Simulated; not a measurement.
# Pt(111) slab, 5 layers: phonon inputs changed, part 2 of 2

Wanted: the effect of changed and faulty phonon settings on Pt(111) slab, 5 layers.

DFT PBE, scalar-relativistic, plane waves, PAW; PAW set soft_1.

So far, highest frequency on the path or at a solved wavevector (cm⁻¹): step 3 (the dispersion) 198.

## (5) Test: a typed displacement of 0.01 Å

The change under test: a typed displacement of 0.01 Å. A short step drowns in force noise and a long one picks up anharmonic terms. Against the base run the input also has finite displacements, to which this key belongs, in place of linear response, in the unit cell.

This step: DFT PBE, scalar-relativistic, plane waves, PAW; PAW set soft_1.

The input, input.yaml:

```yaml
crystal:
  lattice:
    - [2.7382988311, 0.0, 0.0]
    - [-1.3691494156, 2.3714363509, 0.0]
    - [0.0, 0.0, 41.9057426956]
  atoms:
    - { symbol: Pt, position: [0.0, 0.0, 0.1501112674] }
    - { symbol: Pt, position: [0.3333333333, 0.6666666667, 0.2069318321] }
    - { symbol: Pt, position: [0.6666666667, 0.3333333333, 0.2631244381] }
    - { symbol: Pt, position: [0.0, 0.0, 0.3193170441] }
    - { symbol: Pt, position: [0.3333333333, 0.6666666667, 0.3761376088] }
  periodic: [true, true, false]
kpoints:
  mp_grid: { grid: [18, 18, 1] }
hamiltonian:
  xc: pbe
  pseudopotentials: { kind: paw, paw: { folder: soft_1 } }
scf:
  occupations: { method: methfessel_paxton, width: 0.2 }
output:
  eigenvalues: true
phonons:
  method: fd
  supercell: [1, 1, 1]
  amplitude: 0.01
```

Command:

```
$ dft run input.yaml --threads 4 --pin off --max-ram 16384MiB --backend cpu --events-out ev --progress --plain --runs-dir out
```

Numbers of over 12 decimals in the logs are rounded to 6 here.

The log of the run:

```text
[...]
Crystal: 5 atoms, lattice volume = 272.123 Å³
Basis set: ecut = 420 eV, 5355 PW (Γ), exchange–correlation on 40×40×576 points (8 copies of the dense FFT grid, shifted against one another)
Bands: 54, of which v1, the nominal top of the filled ones, is band 45 counted from 1 (44 counted from 0)
Symmetry: 12 space group operations
k-points: 37 of 324
[...]
SCF iter   1: F=—  HF=-62624.150199 eV  |F-HF|=—  |Δ(HF+E_count)|=         —  Δρ=4.88e-2  dr2=9.37e0  ethr=3.10e-3  ⟨swp⟩=16.3  Hψ=14807  notcnv=0
[...]
SCF iter  15: F=-62622.364709 eV  HF=-62622.364709 eV  |F-HF|=1.09e-10  |Δ(HF+E_count)|=   3.59e-9  S|Δr|=    0.00e0  Δρ=1.72e-7  dr2=1.49e-10  ethr=1.11e-12  ⟨swp⟩=22.3  Hψ=12631  notcnv=0
SCF 1 converged in 15 iterations: F = -62622.364709 eV  dr2 = 1.49e-10
[...]
Symmetry: 2 space group operations
k-points: 91 of 324 (time reversal used)
[...]
iter 1 solved again at ethr=1.39e-6 eV; its pass at ethr=3.10e-3 eV (dr2=1.25e-3 eV) is discarded
[...]
SCF iter  11: F=-62622.364631 eV  HF=-62622.364631 eV  |F-HF|=5.82e-11  |Δ(HF+E_count)|=  2.91e-10  S|Δr|=    0.00e0  Δρ=1.22e-8  dr2=1.53e-12  ethr=1.00e-12  ⟨swp⟩=6.1  Hψ=20752  notcnv=0
SCF 2 converged in 11 iterations: F = -62622.364631 eV  dr2 = 1.53e-12
Symmetry: 6 space group operations
k-points: 37 of 324 (time reversal used)
[...]
SCF iter  11: F=-62622.364137 eV  HF=-62622.364137 eV  |F-HF|=0.00e0  |Δ(HF+E_count)|=  7.28e-11  S|Δr|=    0.00e0  Δρ=5.83e-8  dr2=6.46e-11  ethr=1.00e-12  ⟨swp⟩=7.6  Hψ=10363  notcnv=0
SCF 3 converged in 11 iterations: F = -62622.364137 eV  dr2 = 6.46e-11
[...]
SCF iter   7: F=-62622.364137 eV  HF=-62622.364137 eV  |F-HF|=5.82e-11  |Δ(HF+E_count)|=  8.73e-11  S|Δr|=    0.00e0  Δρ=5.31e-8  dr2=1.64e-11  ethr=1.00e-12  ⟨swp⟩=7.6  Hψ=9778  notcnv=0
SCF 4 converged in 7 iterations: F = -62622.364137 eV  dr2 = 1.64e-11
[...]
SCF iter  12: F=-62622.364604 eV  HF=-62622.364604 eV  |F-HF|=1.75e-10  |Δ(HF+E_count)|=  4.44e-10  S|Δr|=    0.00e0  Δρ=5.89e-8  dr2=3.62e-11  ethr=1.00e-12  ⟨swp⟩=7.1  Hψ=23143  notcnv=0
SCF 5 converged in 12 iterations: F = -62622.364604 eV  dr2 = 3.62e-11
[...]
SCF iter   8: F=-62622.364608 eV  HF=-62622.364608 eV  |F-HF|=1.46e-11  |Δ(HF+E_count)|=  7.28e-11  S|Δr|=    0.00e0  Δρ=3.90e-8  dr2=1.45e-11  ethr=1.00e-12  ⟨swp⟩=7.1  Hψ=22962  notcnv=0
SCF 6 converged in 8 iterations: F = -62622.364608 eV  dr2 = 1.45e-11
[...]
SCF iter  12: F=-62622.364477 eV  HF=-62622.364477 eV  |F-HF|=1.60e-10  |Δ(HF+E_count)|=  3.06e-10  S|Δr|=    0.00e0  Δρ=4.91e-8  dr2=2.44e-11  ethr=1.00e-12  ⟨swp⟩=7.1  Hψ=24110  notcnv=0
SCF 7 converged in 12 iterations: F = -62622.364477 eV  dr2 = 2.44e-11
[...]
SCF iter   8: F=-62622.364476 eV  HF=-62622.364476 eV  |F-HF|=4.37e-11  |Δ(HF+E_count)|=  6.55e-10  S|Δr|=    0.00e0  Δρ=1.20e-7  dr2=6.51e-11  ethr=1.00e-12  ⟨swp⟩=7.5  Hψ=24611  notcnv=0
SCF 8 converged in 8 iterations: F = -62622.364476 eV  dr2 = 6.51e-11
SCF converged after 15 iterations
[...]
Free energy (F): -62622.364709 eV
[...]
Internal energy: -62622.349975 eV  (E = F + TS)
E sigma→0 (E₀):  -62622.361026 eV
Entropy (-TS):   -0.014734 eV (-2.947 meV/atom)
Fermi energy:    -5.780403 eV
[...]
--- Forces (eV/Å), atoms counted from 1 ---
  atom   1  Pt     0.00000000     0.00000000    -0.00007386
  atom   2  Pt     0.00000000     0.00000000     0.00002968
  atom   3  Pt     0.00000000    -0.00000000     0.00000000
  atom   4  Pt    -0.00000000    -0.00000000    -0.00002968
  atom   5  Pt    -0.00000000    -0.00000000     0.00007386
  max |Σ_I F_I| component: 6.94e-18 eV/Å
--- Band table (eV; the first three rows and the last of 37) ---
  k-point 0: bands = [... 41 lower, -6.9865, -6.9865, -6.5195, -6.5195, -6.0456, -5.9986, -5.9986, -5.7900, ... 5 higher]
  k-point 1: bands = [... 41 lower, -6.9927, -6.9793, -6.6586, -6.5263, -6.4819, -6.2368, -6.0025, -5.7875, ... 5 higher]
  k-point 2: bands = [... 41 lower, -7.2204, -7.1201, -7.0341, -6.7634, -6.5489, -6.0155, -5.9296, -5.7816, ... 5 higher]
  k-point 36: bands = [... 41 lower, -6.3329, -6.1268, -6.0355, -6.0355, -0.7022, -0.7022, -0.6530, -0.0026, ... 5 higher]
  ° read free of the cell's end (the report's vacuum.weakly_bound_levels)
--- Phonons: 7 displaced members + reference (amplitude 0.01 Å, Σ member SCF iterations 69) ---
  symmetry images taken by strict's conditions (phonons.symmetry_images: auto; settled by no image being taken that strict refuses)
  ASR residual: 6.536e-4 → 0.000e0 eV/Å²; symmetrization residual: 3.443e-4 eV/Å²
  largest component of a force at the reference: 7.4e-5 eV/Å
  ASR residual per site (eV/Å²): 7.66e-5 2.15e-4 6.54e-4 2.15e-4 7.66e-5
[...]
```

Wall time 3.4 min (4 threads of Arm Neoverse V1, shared host); peak memory 1.3 GiB.

This step gave:

| Property | Result |
| --- | --- |
| sum-rule residual before enforcement | 6.54e-4 eV/Å² |
| lowest optical zone-centre mode | -5.96 cm⁻¹ |

Patterns of degenerate modes are one choice out of their space. Modes at Γ (negative means imaginary):

| mode | frequency (cm⁻¹) | symmetry |
| --- | --- | --- |
| 1 | -6.0 | Eg |
| 2 | -6.0 | Eg |
| 3 | 0.0 | acoustic |
| 4 | 0.0 | acoustic |
| 5 | 0.0 | acoustic |
| 6 | 22.2 | Eu |
| 7 | 22.2 | Eu |
| 8 | 47.1 | Eg |
| 9 | 47.1 | Eg |
| 10 | 53.7 | A1g |
| 11 | 66.3 | Eu |
| 12 | 66.3 | Eu |
| 13 | 102.9 | A2u |
| 14 | 140.5 | A1g |
| 15 | 170.7 | A2u |

With finite displacements and a typed displacement of 0.01 Å in place of linear response, the modes at Γ move by less than 0.1 cm⁻¹.

## (6) Summary of results

```json
{
 "highest optical mode at the zone centre (no LO-TO term), base": "171 cm⁻¹",
 "lowest optical zone-centre mode, base": "-6.0 cm⁻¹",
 "highest optical mode at the zone centre (no LO-TO term), a typed displacement of 0.01 Å": "171 cm⁻¹",
 "lowest optical zone-centre mode, a typed displacement of 0.01 Å": "-6.0 cm⁻¹"
}
```

What this shows: With a key typed from memory the run was refused at the start: a misspelt key. With finite displacements and a typed displacement of 0.01 Å in place of linear response, the modes at Γ move by less than 0.1 cm⁻¹. The q mesh stands for a supercell only 5.5 Å across, so branches between the solved wavevectors are rough. With no gap, or one that is small against the smearing, the frequencies hang on the k mesh and the smearing, most of all near Kohn anomalies. In a sheet or slab the interpolated bending branch near Γ is rough, since the rotational sum rule isn't imposed. An optical mode within 15 cm⁻¹ of zero is at the mercy of small errors in the force constants, and even its sign is uncertain. Spin-orbit coupling is left out, which can matter for the heavy elements here. The starting cell was built on a prototype and not taken from a measurement. These are harmonic frequencies at zero temperature: anharmonic shifts, linewidths and thermal expansion are left out.

[Logs are printed without paths, hosts, clocks, repeated set-up lines and the standing remarks that a program may print on its own settings, such as how far it seeks lower states.]

[Hosts, paths, dates, database ids (printed as entryN), source tags and the programs' standing remarks are cut or masked in the printed files.]
